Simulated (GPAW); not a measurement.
**1 ML Fe on Mo(110), 3 substrate layers: which magnetic order is lowest**

Aim: find out whether 1 ML Fe on Mo(110), 3 substrate layers carries moments, and which collinear order costs least.

Program: GPAW 26.7.0. Level of theory: PBE; plane waves with GPAW's PAW setups, scalar-relativistic. Results are calculated unless marked as measured.

## Step 1: The starting structure

The cell holds 4 atoms: 3 Mo and 1 Fe. Its edges and angles: a = 2.725 Å, b = 2.725 Å, c = 20.549 Å, α = 90.0°, β = 90.0°, γ = 109.5°. pseudomorphic film on the substrate's lattice, hard-sphere layer spacings, unrelaxed, 14 A of vacuum. Vacuum lies along c.

## Step 2: Order 1, typed as ferro +

The parallel start comes first: it fits the smallest cell, keeps the most symmetry and shows whether parallel moments form.

Contents of order1.py:

```python
import json
import numpy as np
from ase import Atoms
from ase.parallel import paropen, parprint
from gpaw import GPAW

atoms = Atoms(['Mo', 'Mo', 'Mo', 'Fe'],
    cell=[[1.573415, -2.225145, 0.0],
         [1.573415, 2.225145, 0.0],
         [0.0, 0.0, 20.5485]],
    scaled_positions=[[0.0, 0.0, 0.340657],
         [0.5, 0.5, 0.448945],
         [0.0, 0.0, 0.557232],
         [0.5, 0.5, 0.659343]],
    pbc=True,
    magmoms=[0.0, 0.0, 0.0, 2.8])
atoms.calc = GPAW(mode={'name': 'pw', 'ecut': 500},
    xc='PBE',
    kpts={'size': (14, 14, 1), 'gamma': True},
    occupations={'name': 'fermi-dirac', 'width': 0.05},
    convergence={'density': 1e-05, 'energy': 1e-05},
    maxiter=250,
    symmetry={'tolerance': 1e-4},
    txt='order1.txt')
e = atoms.get_potential_energy(force_consistent=True)
res = {'free_energy': e, 'energy_sigma0': atoms.get_potential_energy(), 'fermi_energy': atoms.calc.get_fermi_level()}
res['moments'] = atoms.get_magnetic_moments().tolist()
res['total'] = atoms.get_magnetic_moment()
parprint('site moments (muB):', np.round(res['moments'], 3))
parprint(f"total moment: {res['total']:.3f} muB")
parprint(f'free energy: {e:.6f} eV')
atoms.calc.write('order1.gpw')
with paropen('results.json', 'w') as f:
    json.dump(res, f)
```

Started as:

```sh
OMP_NUM_THREADS=1 mpirun -n 4 gpaw python order1.py > order1.log
```

Numbers of over 12 decimals in the logs are rounded to 6 here.

What it wrote:

```text
site moments (muB): [ 0.041  0.019 -0.062  2.722]
total moment: 2.824 muB
free energy: -40.250701 eV

--- order1.txt ---
Input parameters:
  mode=PW(ecut=500),
  convergence={'density': 1e-05, 'energy': 1e-05},
  kpts=MonkhorstPack(size=(14, 14, 1), gamma=True),
  maxiter=250,
  occupations=Occupations(name='fermi-dirac', width=0.05),
  symmetry=Symmetry(tolerance=0.0001),
  xc=XC(name='PBE')

Diagonalizing LCAO Hamiltonian
Converting LCAO to pw mode

           Fe

       Mo

           Mo

       Mo

Atoms  # Å, Bohr magnetons
|   | symbol |        x |        y |         z |    initial magnetic moments |
|---|--------|----------|----------|-----------|-----------------------------|
| 0 |     Mo | 0.000000 | 0.000000 |  6.999990 | ( 0.0000,  0.0000,  0.0000) |
| 1 |     Mo | 1.573415 | 0.000000 |  9.225146 | ( 0.0000,  0.0000,  0.0000) |
| 2 |     Mo | 0.000000 | 0.000000 | 11.450282 | ( 0.0000,  0.0000,  0.0000) |
| 3 |     Fe | 1.573415 | 0.000000 | 13.548510 | ( 0.0000,  0.0000,  2.8000) |

Unit cell  # Å
| periodic |        x |         y |         z |   lengths |     angles |
|----------|----------|-----------|-----------|-----------|------------|
|      yes | 1.573415 | -2.225145 |  0.000000 |  2.725235 |  90.000000 |
|      yes | 1.573415 |  2.225145 |  0.000000 |  2.725235 |  90.000000 |
|      yes | 0.000000 |  0.000000 | 20.548500 | 20.548500 | 109.471225 |

Number of symmetries: 4

BZ-sampling:
  Number of BZ points: 196
  Number of IBZ points: 57

  Monkhorst-Pack size: [14, 14, 1]
  Monkhorst-Pack shift: [0.035714, 0.035714, 0.0]

K-points  # in reciprocal-cell coordinates
|     |                                coordinates |     weight |
|-----|--------------------------------------------|------------|
|   0 | (  0.00000000,   0.00000000,   0.00000000) | 0.00510204 |
|   1 | (  0.07142857,  -0.07142857,   0.00000000) | 0.01020408 |
|   2 | (  0.07142857,   0.00000000,   0.00000000) | 0.02040816 |
|   3 | (  0.07142857,   0.07142857,   0.00000000) | 0.01020408 |
|   4 | (  0.14285714,  -0.14285714,   0.00000000) | 0.01020408 |
|   5 | (  0.14285714,  -0.07142857,   0.00000000) | 0.02040816 |
|   6 | (  0.14285714,   0.00000000,   0.00000000) | 0.02040816 |
|   7 | (  0.14285714,   0.07142857,   0.00000000) | 0.02040816 |
|   8 | (  0.14285714,   0.14285714,   0.00000000) | 0.01020408 |
|   9 | (  0.21428571,  -0.21428571,   0.00000000) | 0.01020408 |
| ... |                                            |            |
|  56 | (  0.50000000,   0.50000000,   0.00000000) | 0.00510204 |

Plane wave coefficients: 3688
Cutoff: 500.0 eV

Spin-components: 2 (collinear spins)
Bands:           36
Projectors:      24
Spin-degeneracy: 1
Datatype:        complex128

Parallelization:
  kpt:    4
  domain: 1
  band:   1

Density:
  Valence electrons: 50.0
  Components: 2
  Grid points: [ 15  15 108]
  Charge: 0.0  # |e|

Potential:
  Grid points: [ 15  15 108]

species:
  Mo:
    name:    Molybdenum
    Z:       42.0
    valence: 14
    core:    28
    charge:  0.0  # [|e|]
    compensation charges:
      type: gauss
      rc: 0.38  # [Å]
      lmax: 2
    cutoffs:
      filter: 2.16  # [Å]
      core: 1.42  # [Å]
    projectors
    | kind |    occ | energy [eV] | rcut [Å] |
    |------|--------|-------------|----------|
    |   4s |  2.000 |     -64.307 |    1.238 |
    |   5s |  1.000 |      -4.084 |    1.238 |
    |   4p |  6.000 |     -38.491 |    1.296 |
    |   5p |  0.000 |      -1.044 |    1.296 |
    |   4d |  5.000 |      -3.754 |    1.296 |
    |    d |        |      23.458 |    1.296 |

    Using partial waves for Mo as LCAO basis

  Fe:
    name:    Iron
    Z:       26.0
    valence: 8
    core:    18
    charge:  0.0  # [|e|]
    compensation charges:
      type: gauss
      rc: 0.33  # [Å]
      lmax: 2
    cutoffs:
      filter: 2.06  # [Å]
      core: 2.67  # [Å]
    projectors
    | kind |    occ | energy [eV] | rcut [Å] |
    |------|--------|-------------|----------|
    |   4s |  2.000 |      -5.291 |    1.164 |
    |   4p |  0.000 |      -1.326 |    1.058 |
    |   3d |  6.000 |      -7.505 |    1.058 |
    |    s |        |      21.920 |    1.164 |
    |    p |        |      25.885 |    1.058 |
    |    d |        |      19.706 |    1.058 |

    Using partial waves for Fe as LCAO basis

Reference energy: -365021.672494  # eV

eigensolver:
  PPCG
  Converge bands: occupied
  niter=2

density mixing:
  MSR1-Mixer
  Pratt-step length: 0.05
  Maximum mixing coefficient: 0.75
  Old densities: 10
  SVD Regularization: 0.005
  Good broyden scale: 1.0
  Trust region scale: 1.0
  Backstep threshold: 4.0
  History deletion threshold: 6.0
  Fourier metric: weight=20.0, sigma=0.015

occupation numbers:
  Fermi-Dirac:
    width: 0.0500  # eV

poisson solver:
  ecut: 4000.0  # eV

xc functional:
  name: PBE with 2 nearest neighbor stencil

convergence criteria:
- Maximum integral of absolute [dens]ity change: 1e-05 electrons / valence electron
- Maximum [total energy] change in last 3 cyles: 1e-05 eV / valence electron
- Maximum integral of absolute [eigenst]ate change: 4e-08 eV^2 / valence electron
maximum number of iterations: 250

SCF iterations
|iter     |      energy | eigst |  dens |  magmom |
|---------|-------------|-------|-------|---------|
|iter:   1|       0s |  -44.826837 | +0.44 |       |  +2.8058|
|iter:   2|       5s |  -60.292518 | -0.64 | -0.75 |  +2.7194|
|iter:   3|      10s |  -43.707799 | -0.80 | -0.50 |  +2.7337|
|iter:   4|      14s |  -42.099361 | -1.74 | -0.83 |  +2.6415|
|iter:   5|      19s |  -41.533165 | -1.81 | -1.03 |  +2.5648|
|iter:   6|      23s |  -41.048348 | -1.78 | -1.08 |  +2.4941|
|iter:   7|      28s |  -40.600151 | -1.77 | -1.14 |  +2.4334|
|iter:   8|      32s |  -40.262629 | -1.71 | -1.24 |  +2.3807|
|iter:   9|      37s |  -40.165986 | -2.10 | -1.40 |  +2.3758|
|iter:  10|      42s |  -40.168645 | -2.68 | -1.58 |  +2.4107|
|iter:  11|      46s |  -40.180596 | -3.27 | -1.69 |  +2.4299|
|iter:  12|      51s |  -40.261145 | -2.66 | -1.76 |  +2.4817|
|iter:  13|      56s |  -40.239979 | -2.54 | -1.69 |  +2.5228|
|iter:  14|      60s |  -40.240266 | -2.99 | -1.86 |  +2.6157|
|iter:  15|      65s |  -40.316526 | -2.59 | -1.93 |  +2.6821|
|iter:  16|      70s |  -40.233217 | -2.61 | -1.70 |  +2.7103|
|iter:  17|      75s |  -40.230937 | -3.59 | -2.20 |  +2.7835|
|iter:  18|      79s |  -40.230687 | -4.26 | -2.73 |  +2.8005|
|iter:  19|      84s |  -40.230713c| -5.08 | -3.15 |  +2.8061|
|iter:  20|      89s |  -40.230730c| -5.96 | -3.45 |  +2.8126|
|iter:  21|      93s |  -40.230762c| -6.41 | -3.67 |  +2.8177|
|iter:  22|      98s |  -40.230760c| -6.57 | -3.70 |  +2.8190|
|iter:  23|     102s |  -40.230771c| -6.89 | -4.09 |  +2.8225|
|iter:  24|     107s |  -40.230774c| -7.45c| -4.36 |  +2.8229|
|iter:  25|     111s |  -40.230775c| -7.64c| -4.10 |  +2.8233|
|iter:  26|     114s |  -40.230776c| -7.63c| -4.53 |  +2.8237|
|iter:  27|     116s |  -40.230776c| -7.85c| -4.92 |  +2.8237|
|iter:  28|     118s |  -40.230776c| -8.18c| -4.91 |  +2.8238|
|iter:  29|     120s |  -40.230777c| -8.77c| -5.29c|  +2.8239|

Converged in 29 steps
Energy contributions relative to reference atoms: (reference = -365021.672494)

Energy contributions:
  Kinetic:         -38.812713
  Coulomb:          22.526226
  Zero:             -0.767897
  External:          0.000000
  Xc:              -23.156468
  Entropy:          -0.039849
  Spinorbit:         0.000000
  ----------------------------
  Free energy:     -40.250701
  Extrapolated:    -40.230777

dipole moment: (-23.516182, 0.000000, 0.024252)  # |e|*Ang

Total magnetic moment: (0.000000, 0.000000, 2.823871)

Local magnetic moments
|        x |        y |         z |
|----------|----------|-----------|
| 0.000000 | 0.000000 |  0.040858 |  # Mo   0
| 0.000000 | 0.000000 |  0.018662 |  # Mo   1
| 0.000000 | 0.000000 | -0.061723 |  # Mo   2
| 0.000000 | 0.000000 |  2.722244 |  # Fe   3

Fermi level: 2.670
Eigenvalues  # (at kpt = [0.000, 0.000, 0.000])
| band index |      eig [eV] | occ [0-1] |      eig [eV] | occ [0-1] |
|------------|---------------|-----------|---------------|-----------|
|          0 |       -58.610 |     1.000 |       -58.602 |     1.000 |
|        ... |               |           |               |           |
|         18 |         0.260 |     1.000 |         1.065 |     1.000 |
|         19 |         0.546 |     1.000 |         1.311 |     1.000 |
|         20 |         0.639 |     1.000 |         1.522 |     1.000 |
|         21 |         0.775 |     1.000 |         1.896 |     1.000 |
|         22 |         0.833 |     1.000 |         2.257 |     1.000 |
|         23 |         1.117 |     1.000 |         2.379 |     0.997 |
|         24 |         1.305 |     1.000 |         2.845 |     0.029 |
|         25 |         1.629 |     1.000 |         3.006 |     0.001 |
|         26 |         2.204 |     1.000 |         3.736 |     0.000 |
|         27 |         2.681 |     0.445 |         3.817 |     0.000 |
|         28 |         3.675 |     0.000 |         3.959 |     0.000 |
|         29 |         3.987 |     0.000 |         4.082 |     0.000 |
|         30 |         4.093 |     0.000 |         4.187 |     0.000 |
|         31 |         4.220 |     0.000 |         4.393 |     0.000 |
|         32 |         4.383 |     0.000 |         4.413 |     0.000 |
|        ... |               |           |               |           |
|         35 |         4.943 |     0.000 |         4.948 |     0.000 |

No gap
No difference between direct/indirect transitions
```

Wall time 2.1 min (4 MPI ranks of Arm Neoverse V2, shared host); peak memory 1.1 GiB.

Spin moment in the augmentation sphere by atom:

| atom | spin moment in the augmentation sphere (μB) |
| --- | --- |
| Mo1 | 0.04 |
| Mo2 | 0.02 |
| Mo3 | -0.06 |
| Fe4 | 2.72 |

Read from the output:

- magnetization: 2.824 μB
- final state: ferromagnetic

After 29 cycles the largest moment stands at 2.72 μB.

## Step 3: Start 2: antiferro q=(1/2,1/2,0) +-

Another pattern of signs weighs the neighbour shells otherwise.

The cell is doubled to 8 atoms to hold this order. Its mesh is chosen so that both cells sample the same points.

Contents of order2.py:

```python
import json
import numpy as np
from ase import Atoms
from ase.parallel import paropen, parprint
from gpaw import GPAW

atoms = Atoms(['Mo', 'Mo', 'Mo', 'Mo', 'Mo', 'Mo', 'Fe', 'Fe'],
    cell=[[3.14683, -4.45029, 0.0],
         [3.14683, 0.0, 0.0],
         [0.0, 0.0, 20.5485]],
    scaled_positions=[[0.0, 0.0, 0.340657],
         [0.5, 0.0, 0.340657],
         [0.0, 0.5, 0.448945],
         [0.5, 0.5, 0.448945],
         [0.0, 0.0, 0.557232],
         [0.5, 0.0, 0.557232],
         [0.0, 0.5, 0.659343],
         [0.5, 0.5, 0.659343]],
    pbc=True,
    magmoms=[0.0, 0.0, 0.0, 0.0, 0.0, 0.0, 2.8, -2.8])
atoms.calc = GPAW(mode={'name': 'pw', 'ecut': 500},
    xc='PBE',
    kpts={'size': (7, 14, 1), 'gamma': True},
    occupations={'name': 'fermi-dirac', 'width': 0.05},
    convergence={'density': 1e-05, 'energy': 1e-05},
    maxiter=250,
    symmetry={'tolerance': 1e-4},
    txt='order2.txt')
e = atoms.get_potential_energy(force_consistent=True)
res = {'free_energy': e, 'energy_sigma0': atoms.get_potential_energy(), 'fermi_energy': atoms.calc.get_fermi_level()}
res['moments'] = atoms.get_magnetic_moments().tolist()
res['total'] = atoms.get_magnetic_moment()
parprint('site moments (muB):', np.round(res['moments'], 3))
parprint(f"total moment: {res['total']:.3f} muB")
parprint(f'free energy: {e:.6f} eV')
atoms.calc.write('order2.gpw')
with paropen('results.json', 'w') as f:
    json.dump(res, f)
```

Started as:

```sh
OMP_NUM_THREADS=1 mpirun -n 4 gpaw python order2.py > order2.log
```

What it wrote:

```text
site moments (muB): [-0.174  0.174  0.053 -0.053 -0.131  0.131  2.611 -2.611]
total moment: -0.000 muB
free energy: -80.177984 eV

--- order2.txt ---
Input parameters:
  mode=PW(ecut=500),
  convergence={'density': 1e-05, 'energy': 1e-05},
  kpts=MonkhorstPack(size=(7, 14, 1), gamma=True),
  maxiter=250,
  occupations=Occupations(name='fermi-dirac', width=0.05),
  symmetry=Symmetry(tolerance=0.0001),
  xc=XC(name='PBE')

Diagonalizing LCAO Hamiltonian
Converting LCAO to pw mode

             Fe
               Fe
         Mo

           Mo
             Mo

               Mo
         Mo
           Mo

Atoms  # Å, Bohr magnetons
|   | symbol |        x |         y |         z |    initial magnetic moments |
|---|--------|----------|-----------|-----------|-----------------------------|
| 0 |     Mo | 0.000000 |  0.000000 |  6.999990 | ( 0.0000,  0.0000,  0.0000) |
| 1 |     Mo | 1.573415 | -2.225145 |  6.999990 | ( 0.0000,  0.0000,  0.0000) |
| 2 |     Mo | 1.573415 |  0.000000 |  9.225146 | ( 0.0000,  0.0000,  0.0000) |
| 3 |     Mo | 3.146830 | -2.225145 |  9.225146 | ( 0.0000,  0.0000,  0.0000) |
| 4 |     Mo | 0.000000 |  0.000000 | 11.450282 | ( 0.0000,  0.0000,  0.0000) |
| 5 |     Mo | 1.573415 | -2.225145 | 11.450282 | ( 0.0000,  0.0000,  0.0000) |
| 6 |     Fe | 1.573415 |  0.000000 | 13.548510 | ( 0.0000,  0.0000,  2.8000) |
| 7 |     Fe | 3.146830 | -2.225145 | 13.548510 | ( 0.0000,  0.0000, -2.8000) |

Unit cell  # Å
| periodic |        x |         y |         z |   lengths |    angles |
|----------|----------|-----------|-----------|-----------|-----------|
|      yes | 3.146830 | -4.450290 |  0.000000 |  5.450470 | 90.000000 |
|      yes | 3.146830 |  0.000000 |  0.000000 |  3.146830 | 90.000000 |
|      yes | 0.000000 |  0.000000 | 20.548500 | 20.548500 | 54.735612 |

Number of symmetries: 2

BZ-sampling:
  Number of BZ points: 98
  Number of IBZ points: 50

  Monkhorst-Pack size: [7, 14, 1]
  Monkhorst-Pack shift: [0.0, 0.035714, 0.0]

Plane wave coefficients: 7352
Cutoff: 500.0 eV

Spin-components: 2 (collinear spins)
Bands:           64
Projectors:      48
Spin-degeneracy: 1
Datatype:        complex128

Parallelization:
  kpt:    4
  domain: 1
  band:   1

Density:
  Valence electrons: 100.0
  Components: 2
  Grid points: [ 30  18 108]
  Charge: 0.0  # |e|

Potential:
  Grid points: [ 30  18 108]

[... setups left out ...]
Reference energy: -730043.344989  # eV

eigensolver:
  PPCG
  Converge bands: occupied
  niter=2

density mixing:
  MSR1-Mixer
  Pratt-step length: 0.05
  Maximum mixing coefficient: 0.75
  Old densities: 10
  SVD Regularization: 0.005
  Good broyden scale: 1.0
  Trust region scale: 1.0
  Backstep threshold: 4.0
  History deletion threshold: 6.0
  Fourier metric: weight=20.0, sigma=0.015

occupation numbers:
  Fermi-Dirac:
    width: 0.0500  # eV

poisson solver:
  ecut: 4000.0  # eV

xc functional:
  name: PBE with 2 nearest neighbor stencil

convergence criteria:
- Maximum integral of absolute [dens]ity change: 1e-05 electrons / valence electron
- Maximum [total energy] change in last 3 cyles: 1e-05 eV / valence electron
- Maximum integral of absolute [eigenst]ate change: 4e-08 eV^2 / valence electron
maximum number of iterations: 250

SCF iterations
|iter     |      energy | eigst |  dens |  magmom |
|---------|-------------|-------|-------|---------|
|iter:   1|       0s |  -89.681373 | +0.52 |       |  +0.0000|
|iter:   2|      22s | -120.990210 | +0.25 | -0.75 |  +0.0000|
|iter:   3|      43s |  -86.680781 | -0.01 | -0.51 |  +0.0000|
|iter:   4|      65s |  -83.774624 | -1.04 | -0.84 |  +0.0000|
|iter:   5|      86s |  -82.663752 | -1.44 | -1.04 |  -0.0000|
|iter:   6|     108s |  -81.724230 | -1.53 | -1.11 |  -0.0000|
|iter:   7|     129s |  -80.715690 | -1.51 | -1.13 |  -0.0000|
|iter:   8|     151s |  -80.202886 | -1.44 | -1.28 |  -0.0000|
|iter:   9|     173s |  -79.994954 | -1.78 | -1.36 |  +0.0000|
|iter:  10|     194s |  -80.058170 | -2.22 | -1.62 |  -0.0000|
[... 14 iterations left out ...]
|iter:  25|     517s |  -80.131928c| -4.58 | -2.70 |  -0.0000|
|iter:  26|     539s |  -80.131930c| -5.72 | -4.04 |  -0.0002|
|iter:  27|     561s |  -80.131946c| -6.46 | -4.19 |  -0.0002|
|iter:  28|     582s |  -80.131929c| -6.80 | -4.00 |  -0.0002|
|iter:  29|     604s |  -80.131953c| -6.80 | -3.97 |  -0.0002|
|iter:  30|     626s |  -80.131948c| -7.05 | -3.96 |  -0.0001|
|iter:  31|     647s |  -80.131946c| -7.24 | -4.61 |  -0.0000|
|iter:  32|     669s |  -80.131948c| -7.60c| -4.48 |  -0.0000|
|iter:  33|     680s |  -80.131946c| -7.83c| -4.90 |  -0.0000|
|iter:  34|     690s |  -80.131945c| -7.70c| -5.08c|  -0.0000|

Converged in 34 steps
Energy contributions relative to reference atoms: (reference = -730043.344989)

Energy contributions:
  Kinetic:         -78.267523
  Coulomb:          45.551297
  Zero:             -1.535280
  External:          0.000000
  Xc:              -45.834401
  Entropy:          -0.092077
  Spinorbit:         0.000000
  ----------------------------
  Free energy:     -80.177984
  Extrapolated:    -80.131945

dipole moment: (-89.987316, 60.742640, 0.049321)  # |e|*Ang

Total magnetic moment: (0.000000, 0.000000, -0.000016)

Local magnetic moments
|        x |        y |         z |
|----------|----------|-----------|
| 0.000000 | 0.000000 | -0.173780 |  # Mo   0
| 0.000000 | 0.000000 |  0.173779 |  # Mo   1
| 0.000000 | 0.000000 |  0.052982 |  # Mo   2
| 0.000000 | 0.000000 | -0.052983 |  # Mo   3
| 0.000000 | 0.000000 | -0.130703 |  # Mo   4
| 0.000000 | 0.000000 |  0.130702 |  # Mo   5
| 0.000000 | 0.000000 |  2.610743 |  # Fe   6
| 0.000000 | 0.000000 | -2.610756 |  # Fe   7

Fermi level: 2.655
Eigenvalues  # (at kpt = [0.000, 0.000, 0.000])
| band index |      eig [eV] | occ [0-1] |      eig [eV] | occ [0-1] |
|------------|---------------|-----------|---------------|-----------|
|          0 |       -58.611 |     1.000 |       -58.611 |     1.000 |
|        ... |               |           |               |           |
|         40 |         0.661 |     1.000 |         0.661 |     1.000 |
|         41 |         1.101 |     1.000 |         1.101 |     1.000 |
|         42 |         1.302 |     1.000 |         1.302 |     1.000 |
|         43 |         1.425 |     1.000 |         1.425 |     1.000 |
|         44 |         1.708 |     1.000 |         1.708 |     1.000 |
|         45 |         2.147 |     1.000 |         2.147 |     1.000 |
|         46 |         2.247 |     1.000 |         2.247 |     1.000 |
|         47 |         2.321 |     0.999 |         2.321 |     0.999 |
|         48 |         2.758 |     0.113 |         2.758 |     0.113 |
|         49 |         3.008 |     0.001 |         3.008 |     0.001 |
|         50 |         3.120 |     0.000 |         3.120 |     0.000 |
|         51 |         3.359 |     0.000 |         3.359 |     0.000 |
|         52 |         3.590 |     0.000 |         3.590 |     0.000 |
|         53 |         3.653 |     0.000 |         3.653 |     0.000 |
|         54 |         3.701 |     0.000 |         3.701 |     0.000 |
|         55 |         3.871 |     0.000 |         3.871 |     0.000 |
|        ... |               |           |               |           |
|         63 |         4.934 |     0.000 |         4.934 |     0.000 |

No gap
No difference between direct/indirect transitions
```

The job ended after 12 min (4 MPI ranks; peak memory 2.1 GiB; 48 min of CPU time).

Spin moment in the augmentation sphere by atom:

| atom | spin moment in the augmentation sphere (μB) |
| --- | --- |
| Mo1 | -0.17 |
| Mo2 | 0.17 |
| Mo3 | 0.05 |
| Mo4 | -0.05 |
| Mo5 | -0.13 |
| Mo6 | 0.13 |
| Fe7 | 2.61 |
| Fe8 | -2.61 |

This step gave:

```yaml
magnetization: 0 μB
final_state: antiferromagnetic
```

It lies 162 meV a seeded atom over the first start, and its largest moment is 2.61 μB against 2.72 μB.

(Part 1 of 2 ends here.)

[Logs and program files are shortened in this print: banners, set-up blocks, solver, clock and traceback lines can be left out without a mark of their own.]

[Logs are printed without paths, hosts, clocks, repeated set-up lines and the standing remarks that a program may print on its own settings, such as how far it seeks lower states.]

[Hosts, paths, dates, database ids (printed as entryN), source tags and the programs' standing remarks are cut or masked in the printed files.]

[Where a cell is said to come from a database of computed structures, the database is the Materials Project.]
